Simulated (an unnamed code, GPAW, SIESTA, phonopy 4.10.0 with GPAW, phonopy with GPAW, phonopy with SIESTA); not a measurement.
# RbH2PbI (P4/mmm): modes at Γ in several programs, part 2 of 3

Wanted: relaxed cell and Γ modes of RbH2PbI (P4/mmm), from more than one program.

unnamed code; DFT PBEsol, scalar-relativistic, plane waves, PAW (first level; the others are named where they enter).

So far. Step 4 (Relaxing the cell and atoms): Little changed from the start: no atom moved by 0.005 Å and no cell edge by 0.1 %. Step 5 (Tight relaxation): Little changed from the start: no atom moved by 0.005 Å and no cell edge by 0.1 %. The relaxed cell has a = 4.803, c = 6.324 Å (conventional setting).

The structure was built from a prototype and need not be the compound's stable phase.

## Step 6: Reference phonons by linear response

Linear response needs no supercell and no finite shift, so it serves as the reference.

input.yaml

```yaml
crystal:
  lattice:
    - [4.8032748472, 0.0, 0.0]
    - [0.0, 4.8032748472, 0.0]
    - [0.0, 0.0, 6.3241956336]
  atoms:
    - { symbol: Rb, position: [0.0, 0.0, 0.0] }
    - { symbol: Pb, position: [0.5, 0.5, 0.5] }
    - { symbol: H, position: [0.5, 0.0, 0.5] }
    - { symbol: H, position: [0.0, 0.5, 0.5] }
    - { symbol: I, position: [0.5, 0.5, 0.0] }
kpoints:
  mp_grid: { grid: [6, 6, 6] }
hamiltonian:
  xc: pbesol
scf:
  occupations: { method: fermi_dirac, width: 0.1 }
output:
  eigenvalues: true
phonons:
  method: dfpt
```

On the command line:

```sh
$ dft run input.yaml --threads 2 --pin off --max-ram 5120MiB --backend cpu --events-out ev --progress --plain --runs-dir out
```

Numbers of over 12 decimals in the logs are rounded to 6 here.

Output:

```text
zone centre: on kpoints.mp_grid the ground state, and the responses unless they are solved on pairs of k-points, stand on 64 of the mesh's 216 k-points, reduced under 8 symmetry operations, with k and −k counted as one. Each operation leaves every solved displacement unchanged or reverses it
[...]
Crystal: 5 atoms, lattice volume = 145.908 Å³
Basis set: ecut = 420 eV, 2849 PW (Γ), exchange–correlation on 72×72×90 points (8 copies of the dense FFT grid, shifted against one another)
Bands: 26, of which v1, the nominal top of the filled ones, is band 21 counted from 1 (20 counted from 0)
Symmetry: 16 space group operations
k-points: 64 of 216 (irreducible under 8 space group operations)
[...]
SCF iter   1: F=—  HF=-22436.259668 eV  |F-HF|=—  |Δ(HF+E_count)|=         —  Δρ=2.24e-3  dr2=1.01e-2  ethr=1.77e-3  ⟨swp⟩=7.5  Hψ=8463  notcnv=0
[...]
SCF iter  13: F=-22436.258593 eV  HF=-22436.258593 eV  |F-HF|=3.64e-12  |Δ(HF+E_count)|=  6.18e-11  Δρ=4.59e-8  dr2=5.30e-12  ethr=1.00e-12  ⟨swp⟩=8.5  Hψ=9455  notcnv=0
SCF 1 converged in 13 iterations: F = -22436.258593 eV  dr2 = 5.30e-12
[...]
DFPT response loops at Γ: preconditioner auto → Kerker (q_TF=auto, 2.217 Å⁻¹) (partly filled bands, converged f_vac=0.090); β = 1.00, the filter's whole step (`scf.mixing.beta` (0.50) is not read by the response loops under this deck's `scf.mixing.preconditioner`; to damp them name `kerker` or `kerker_dos`, under which they read `scf.mixing.beta`, and type it under 1.00, their step now; both keys bind the ground state too); Broyden in place of MSR1
SCF converged after 13 iterations
Free energy (F): -22436.258593 eV
[...]
Internal energy: -22436.245631 eV  (E = F + TS)
E sigma→0 (E₀):  -22436.252112 eV
Entropy (-TS):   -0.012962 eV (-2.592 meV/atom)
Fermi energy:    5.238371 eV
[...]
--- Band table (eV; the first three rows and the last of 64) ---
  k-point 0: bands = [... 17 lower, 1.8952, 1.8952, 4.0556, 5.0013, 6.4826, 6.4826, 7.6634, 8.2973, ... 1 higher]
  k-point 1: bands = [... 17 lower, 1.9184, 1.9184, 4.0737, 5.0712, 6.3134, 6.3134, 7.4062, 7.5487, ... 1 higher]
  k-point 2: bands = [... 17 lower, 1.9668, 1.9668, 4.1113, 5.2268, 6.0230, 6.0230, 6.0729, 7.3403, ... 1 higher]
  k-point 63: bands = [... 17 lower, 1.5752, 1.6304, 1.6304, 2.6854, 6.0293, 8.4099, 8.8375, 9.1035, ... 1 higher]
--- Phonons (Γ-DFPT): 9 representative perturbations + reference, on 64 of 216 k-points (Σ response iterations 29) ---
  k mesh reduced under 8 symmetry operations, with k and −k counted as one. Each operation leaves every solved displacement unchanged or reverses it
  ASR residual: 5.228e-5 → 0.000e0 eV/Å²; symmetrization residual: 2.279e-6 eV/Å²
  ASR residual per site (eV/Å²): 1.75e-5 5.09e-5 7.54e-6 7.54e-6 5.23e-5
  Γ frequencies (cm⁻¹): -971.45 -971.45 -119.38 -76.36 0.00 0.00 0.00 22.79 22.79 70.18 121.74 121.74 166.79 430.22 430.22
  non-analytic LO–TO correction: not included (Born effective charges unavailable; polar crystals: no LO–TO splitting at Γ)
```

Wall time 1.7 min (2 threads of Arm Neoverse V2, shared host); peak memory 1.2 GiB; 3.3 min of CPU time.

Numbers from this step:

```yaml
gap_on_the_k_mesh: 0.07429 eV
sum_rule_residual_before_enforcement: 5.23e-5 eV/Å²
highest_optical_zone_centre_mode_no_lo_to_term: 430.2 cm⁻¹
lowest_optical_zone_centre_mode: -971.5 cm⁻¹
```

No LO-TO term; unit eigenvectors of the mass-weighted matrix. The modes at Γ (shares of kinetic energy by element, %) (negative means imaginary):

| mode | frequency (cm⁻¹) | Rb % | Pb % | H % | I % |
| --- | --- | --- | --- | --- | --- |
| 1 | -971.4 | 0 | 1 | 99 | 0 |
| 2 | -971.4 | 0 | 1 | 99 | 0 |
| 3 | -119.4 | 49 | 15 | 36 | 0 |
| 4 | -76.4 | 0 | 0 | 100 | 0 |
| 5 | 0.0 | 20 | 49 | 0 | 30 |
| 6 | 0.0 | 20 | 49 | 0 | 30 |
| 7 | 0.0 | 20 | 49 | 0 | 30 |
| 8 | 22.8 | 20 | 50 | 1 | 29 |
| 9 | 22.8 | 20 | 50 | 1 | 29 |
| 10 | 70.2 | 17 | 11 | 7 | 64 |
| 11 | 121.7 | 59 | 0 | 0 | 41 |
| 12 | 121.7 | 59 | 0 | 0 | 41 |
| 13 | 166.8 | 14 | 25 | 56 | 6 |
| 14 | 430.2 | 0 | 1 | 99 | 0 |
| 15 | 430.2 | 0 | 1 | 99 | 0 |

Displacements in mode 1 (-971.4 cm⁻¹), the largest set to 1:
```
Rb1  0.00  0.00  0.00
Pb2  0.00  0.00  0.00
H3   0.00  1.00  0.00
H4   0.00 -0.02  0.00
I5   0.00  0.00  0.00
```

Displacements in mode 15 (430.2 cm⁻¹), the largest set to 1:
```
Rb1  0.00  0.00  0.00
Pb2  0.00 -0.01  0.00
H3  -0.01  0.02  0.00
H4   0.00  1.00  0.00
I5   0.00  0.00  0.00
```

The lowest optical mode at Γ is imaginary, 971i cm⁻¹.

## Step 7: Displaced cells, GPAW LDA

At the zone centre all cells move alike, so single atoms of the unit cell are moved, by 0.03 Å along the few directions that symmetry leaves unlike. Plane waves don't move with the atoms and converge with the cutoff; the PAW setups add fixed atomic parts.

This step: DFT LDA, scalar-relativistic, plane waves, GPAW PAW setups (GPAW 26.7.0).

forces.py

```python
import os
import numpy as np
from ase.io import read, write
from gpaw import GPAW, PW, FermiDirac
from glob import glob
from ase.parallel import parprint, world

def calculator(label):
    return GPAW(mode=PW(500), xc='LDA', kpts={'size': (6, 6, 6), 'gamma': True}, occupations=FermiDirac(0.1),
                convergence={'forces': 1e-4, 'density': 1e-7}, maxiter=200, txt=label + '.txt')

forces = []
for name in sorted(glob('POSCAR-*')):
    atoms = read(name, format='vasp')
    atoms.calc = calculator(name.replace('POSCAR', 'disp'))
    forces.append(atoms.get_forces())
    parprint(name, 'energy', round(atoms.get_potential_energy(), 6), 'eV  largest force', round(float(abs(forces[-1]).max()), 5), 'eV/A', flush=True)
if world.rank == 0:
    np.save('forces.npy', np.array(forces))
```

POSCAR

```
Rb Pb H  I 
 1.0000000000000000
     4.8032748472000000    0.0000000000000000    0.0000000000000000
     0.0000000000000000    4.8032748472000000    0.0000000000000000
     0.0000000000000000    0.0000000000000000    6.3241956335999996
 Rb  Pb  H   I  
   1   1   2   1
Direct
  0.0000000000000000  0.0000000000000000  0.0000000000000000
  0.5000000000000000  0.5000000000000000  0.5000000000000001
  0.5000000000000000  0.0000000000000000  0.5000000000000001
  0.0000000000000000  0.5000000000000000  0.5000000000000001
  0.5000000000000000  0.5000000000000000  0.0000000000000000
```

displace.py

```python
import phonopy
from phonopy.interface.calculator import read_crystal_structure, write_supercells_with_displacements

cell, info = read_crystal_structure('POSCAR', interface_mode='vasp')
ph = phonopy.Phonopy(cell, supercell_matrix=[1, 1, 1], primitive_matrix='P')
ph.generate_displacements(distance=0.03)
write_supercells_with_displacements('vasp', ph.supercell, ph.supercells_with_displacements)
ph.save('phonopy_disp.yaml')
print(len(ph.supercells_with_displacements), 'displaced supercells of', len(ph.supercell), 'atoms')
```

On the command line:

```sh
$ python displace.py
$ mpirun -n 2 gpaw python forces.py
```

Output:

```text
POSCAR-001 energy -15.285387 eV  largest force 0.04898 eV/A
POSCAR-002 energy -15.285058 eV  largest force 0.09181 eV/A
POSCAR-003 energy -15.28602 eV  largest force 0.06012 eV/A
POSCAR-004 energy -15.284615 eV  largest force 0.06026 eV/A
```

Worked out from the results:

```
net force left over, by displaced cell : 0, 4.00e-5, 4.00e-5, 0 eV/Å
```

The largest force components lie between 0.049 and 0.092 eV/Å.

## Step 8: From forces to phonons, GPAW LDA

Forces over shifts give the constants, symmetry fills in the rest, and the drift of the forces is removed so that the acoustic modes vanish at Γ.

phonons.py

```python
import numpy as np
import phonopy

ph = phonopy.load('phonopy_disp.yaml', produce_fc=False, is_nac=False)
f = np.load('forces.npy')
ph.forces = f - f.mean(axis=1, keepdims=True)
ph.produce_force_constants()
ph.symmetrize_force_constants()
ph.run_qpoints([[0, 0, 0]])
print('THz', np.round(ph.qpoints.frequencies[0], 3))
ph.set_irreps([0, 0, 0], degeneracy_tolerance=0.05)
ph.show_irreps()
```

On the command line:

```sh
$ python phonons.py
```

Output:

```text
THz [-30.273 -30.273  -3.274  -1.806  -0.      0.      0.      0.718   0.718
   2.144   3.577   3.577   5.455  13.282  13.282]

-------------------------------
  Irreducible representations
-------------------------------
q-point: [0. 0. 0.]
Point group: 4/mmm
Point group at q-point: 4/mmm

Original rotation matrices:

     1         2         3         4         5         6
 --------  --------  --------  --------  --------  --------
  1  0  0  -1  0  0   0 -1  0   0  1  0  -1  0  0   1  0  0
  0  1  0   0 -1  0   1  0  0  -1  0  0   0 -1  0   0  1  0
  0  0  1   0  0 -1   0  0  1   0  0 -1   0  0  1   0  0 -1

     7         8         9        10        11        12
 --------  --------  --------  --------  --------  --------
  0  1  0   0 -1  0   1  0  0  -1  0  0   0 -1  0   0  1  0
 -1  0  0   1  0  0   0 -1  0   0  1  0  -1  0  0   1  0  0
  0  0  1   0  0 -1   0  0 -1   0  0  1   0  0 -1   0  0  1

    13        14        15        16
 --------  --------  --------  --------
 -1  0  0   1  0  0   0  1  0   0 -1  0
  0  1  0   0 -1  0   1  0  0  -1  0  0
  0  0 -1   0  0  1   0  0 -1   0  0  1

Transformation matrix:

 1.000  0.000  0.000
 0.000  1.000  0.000
 0.000  0.000  1.000

Rotation matrices after transformation matrix:

     E         i        C4        S4        C2        sgh
 --------  --------  --------  --------  --------  --------
  1  0  0  -1  0  0   0 -1  0   0  1  0  -1  0  0   1  0  0
  0  1  0   0 -1  0   1  0  0  -1  0  0   0 -1  0   0  1  0
  0  0  1   0  0 -1   0  0  1   0  0 -1   0  0  1   0  0 -1

    C4        S4        C2'       sgv      C2''       sgd
 --------  --------  --------  --------  --------  --------
  0  1  0   0 -1  0   1  0  0  -1  0  0   0 -1  0   0  1  0
 -1  0  0   1  0  0   0 -1  0   0  1  0  -1  0  0   1  0  0
  0  0  1   0  0 -1   0  0 -1   0  0  1   0  0 -1   0  0  1

    C2'       sgv      C2''       sgd
 --------  --------  --------  --------
 -1  0  0   1  0  0   0  1  0   0 -1  0
  0  1  0   0 -1  0   1  0  0  -1  0  0
  0  0 -1   0  0  1   0  0 -1   0  0  1

Character table:

  1 ( -30.273): Eu
    ( 2,   0.0) ( 2, 180.0) ( 0,   0.0) ( 0,   0.0) ( 2, 180.0) ( 2,   0.0)
    ( 0,   0.0) ( 0,   0.0) ( 0,   0.0) ( 0,   0.0) ( 0,   0.0) ( 0,   0.0)
    ( 0,   0.0) ( 0,   0.0) ( 0,   0.0) ( 0,   0.0)

  3 (  -3.274): A2u
    ( 1,   0.0) ( 1, 180.0) ( 1,   0.0) ( 1, 180.0) ( 1,   0.0) ( 1, 180.0)
    ( 1,   0.0) ( 1, 180.0) ( 1, 180.0) ( 1,   0.0) ( 1, 180.0) ( 1,   0.0)
    ( 1, 180.0) ( 1,   0.0) ( 1, 180.0) ( 1,   0.0)

  4 (  -1.806): B2u
    ( 1,   0.0) ( 1, 180.0) ( 1, 180.0) ( 1,   0.0) ( 1,   0.0) ( 1, 180.0)
    ( 1, 180.0) ( 1,   0.0) ( 1, 180.0) ( 1,   0.0) ( 1,   0.0) ( 1, 180.0)
    ( 1, 180.0) ( 1,   0.0) ( 1,   0.0) ( 1, 180.0)

  5 (  -0.000): Not found. Try adjusting tolerance value in IRREPS.
    ( 3,   0.0) ( 3, 180.0) ( 1,   0.0) ( 1, 180.0) ( 1, 180.0) ( 1,   0.0)
    ( 1,   0.0) ( 1, 180.0) ( 1, 180.0) ( 1,   0.0) ( 1, 180.0) ( 1,   0.0)
    ( 1, 180.0) ( 1,   0.0) ( 1, 180.0) ( 1,   0.0)

  8 (   0.718): Eu
    ( 2,   0.0) ( 2, 180.0) ( 0,   0.0) ( 0,   0.0) ( 2, 180.0) ( 2,   0.0)
    ( 0,   0.0) ( 0,   0.0) ( 0,   0.0) ( 0,   0.0) ( 0,   0.0) ( 0,   0.0)
    ( 0,   0.0) ( 0,   0.0) ( 0,   0.0) ( 0,   0.0)

 10 (   2.144): A2u
    ( 1,   0.0) ( 1, 180.0) ( 1,   0.0) ( 1, 180.0) ( 1,   0.0) ( 1, 180.0)
    ( 1,   0.0) ( 1, 180.0) ( 1, 180.0) ( 1,   0.0) ( 1, 180.0) ( 1,   0.0)
    ( 1, 180.0) ( 1,   0.0) ( 1, 180.0) ( 1,   0.0)

 11 (   3.577): Eu
    ( 2,   0.0) ( 2, 180.0) ( 0,   0.0) ( 0,   0.0) ( 2, 180.0) ( 2,   0.0)
    ( 0,   0.0) ( 0,   0.0) ( 0,   0.0) ( 0,   0.0) ( 0,   0.0) ( 0,   0.0)
    ( 0,   0.0) ( 0,   0.0) ( 0,   0.0) ( 0,   0.0)

 13 (   5.455): A2u
    ( 1,   0.0) ( 1, 180.0) ( 1,   0.0) ( 1, 180.0) ( 1,   0.0) ( 1, 180.0)
    ( 1,   0.0) ( 1, 180.0) ( 1, 180.0) ( 1,   0.0) ( 1, 180.0) ( 1,   0.0)
    ( 1, 180.0) ( 1,   0.0) ( 1, 180.0) ( 1,   0.0)

 14 (  13.282): Eu
    ( 2,   0.0) ( 2, 180.0) ( 0,   0.0) ( 0,   0.0) ( 2, 180.0) ( 2,   0.0)
    ( 0,   0.0) ( 0,   0.0) ( 0,   0.0) ( 0,   0.0) ( 0,   0.0) ( 0,   0.0)
    ( 0,   0.0) ( 0,   0.0) ( 0,   0.0) ( 0,   0.0)
```

Worked out from the results:

* highest optical zone-centre mode (no LO-TO term): 443.0 cm⁻¹
* lowest optical zone-centre mode: -1010 cm⁻¹

No LO-TO term; unit eigenvectors of the mass-weighted matrix. The modes at Γ (shares of kinetic energy by element, %) (negative means imaginary):

| mode | frequency (cm⁻¹) | Rb % | Pb % | H % | I % |
| --- | --- | --- | --- | --- | --- |
| 1 | -1009.8 | 0 | 1 | 99 | 0 |
| 2 | -1009.8 | 0 | 1 | 99 | 0 |
| 3 | -109.2 | 56 | 16 | 27 | 0 |
| 4 | -60.2 | 0 | 0 | 100 | 0 |
| 5 | 0.0 | 20 | 49 | 0 | 30 |
| 6 | 0.0 | 20 | 49 | 0 | 30 |
| 7 | 0.0 | 20 | 49 | 0 | 30 |
| 8 | 23.9 | 21 | 50 | 1 | 29 |
| 9 | 23.9 | 21 | 50 | 1 | 29 |
| 10 | 71.5 | 12 | 16 | 6 | 67 |
| 11 | 119.3 | 59 | 0 | 0 | 41 |
| 12 | 119.3 | 59 | 0 | 0 | 41 |
| 13 | 182.0 | 12 | 19 | 67 | 3 |
| 14 | 443.0 | 0 | 1 | 99 | 0 |
| 15 | 443.0 | 0 | 1 | 99 | 0 |

The highest optical mode goes from 430 cm⁻¹ in the first level to 443 cm⁻¹ in the same cell, which was relaxed with PBEsol and not with LDA.

## Step 9: Side by side: unnamed-code PBEsol and GPAW LDA 500

Modes are matched by rank at each shared wavevector, so modes of unlike symmetry can be paired where their order differs.

Worked out from the results:

| Property | Result |
| --- | --- |
| root-mean-square difference | 17.98 cm⁻¹ |
| largest difference | 38.36 cm⁻¹ |

Mode numbers are those of the first run; the acoustic modes at Γ are left out. Frequencies side by side, by row:

| q (reciprocal lattice) | mode | unnamed-code PBEsol (cm⁻¹) | GPAW LDA 500 (cm⁻¹) |
| --- | --- | --- | --- |
| 0 0 0 | 1 | -971.5 | -1010 |
| 0 0 0 | 2 | -971.5 | -1010 |
| 0 0 0 | 3 | -119.4 | -109.2 |
| 0 0 0 | 4 | -76.36 | -60.23 |
| 0 0 0 | 8 | 22.79 | 23.94 |
| 0 0 0 | 9 | 22.79 | 23.94 |
| 0 0 0 | 10 | 70.18 | 71.5 |
| 0 0 0 | 11 | 121.7 | 119.3 |
| 0 0 0 | 12 | 121.7 | 119.3 |
| 0 0 0 | 13 | 166.8 | 182 |
| 0 0 0 | 14 | 430.2 | 443 |
| 0 0 0 | 15 | 430.2 | 443 |

The largest difference on the solved modes is 38.4 cm⁻¹, 3.9 % of the first level's largest frequency in size, between 971i and 1010i cm⁻¹ as paired by rank.

## Step 10: Forces on displaced atoms, SIESTA PBEsol TZP

Strictly confined atomic orbitals (TZP) keep the basis small; forces then carry an error of the basis and a ripple from the real-space grid.

This step: DFT PBEsol, numerical atomic orbitals (TZP), PseudoDojo norm-conserving pseudopotentials converted to PSML (SIESTA 5.4.2).

forces.py

```python
import os
import numpy as np
from ase.io import read, write
from ase.units import Rydberg
from ase.calculators.siesta import Siesta
from ase.calculators.siesta.parameters import Species
from glob import glob

def calculator(label):
    return Siesta(label='siesta', directory=label, command='mpirun -n 2 siesta < PREFIX.fdf > PREFIX.out', xc='PBEsol', basis_set='TZP',
                  energy_shift=0.01 * Rydberg, mesh_cutoff=800 * Rydberg, spin='non-polarized', pseudo_path=os.path.abspath('pseudo'), symlink_pseudos=True,
                  species=[Species(symbol=e, basis_set='TZP', pseudopotential=e + '.psml') for e in ['Rb', 'Pb', 'H', 'I']],
                  fdf_arguments={'kgrid.MonkhorstPack': ['6 0 0 0.0', '0 6 0 0.0', '0 0 6 0.0'], 'SCF.DM.Tolerance': 1e-6, 'MaxSCFIterations': 200, 'SCF.MustConverge': True,
                                 'ElectronicTemperature': '0.1 eV', 'SCF.Mixer.Weight': 0.2, 'SCF.Mixer.History': 8, 'Diag.ParallelOverK': True,
                                 'Grid.CellSampling': ['0.5 0.5 0.0', '0.5 0.0 0.5', '0.0 0.5 0.5']})

forces = []
for name in sorted(glob('POSCAR-*')):
    atoms = read(name, format='vasp')
    atoms.calc = calculator(name.replace('POSCAR', 'disp'))
    forces.append(atoms.get_forces())
    print(name, 'energy', round(atoms.get_potential_energy(), 6), 'eV  largest force', round(float(abs(forces[-1]).max()), 5), 'eV/A', flush=True)
np.save('forces.npy', np.array(forces))
```

POSCAR is that of step 7.

displace.py is that of step 7.

On the command line:

```sh
$ python displace.py
$ python forces.py
```

Output:

```text
POSCAR-001 energy -3030.349292 eV  largest force 0.05877 eV/A
POSCAR-002 energy -3030.348903 eV  largest force 0.10824 eV/A
POSCAR-003 energy -3030.349976 eV  largest force 0.05894 eV/A
POSCAR-004 energy -3030.34832 eV  largest force 0.07874 eV/A
```

Numbers from this step:

```yaml
net_force_left_over_by_displaced_cell: 1.00e-5, 2.00e-4, 9.00e-5, 7.00e-5 eV/Å
```

The largest force components lie between 0.059 and 0.11 eV/Å.

(Part 2 of 3 ends here.)

[Host names and launcher messages were left out of these logs when they were recorded.]

[Logs are printed without paths, hosts, clocks, repeated set-up lines and the standing remarks that a program may print on its own settings, such as how far it seeks lower states.]

[Hosts, paths, dates, database ids (printed as entryN), source tags and the programs' standing remarks are cut or masked in the printed files.]
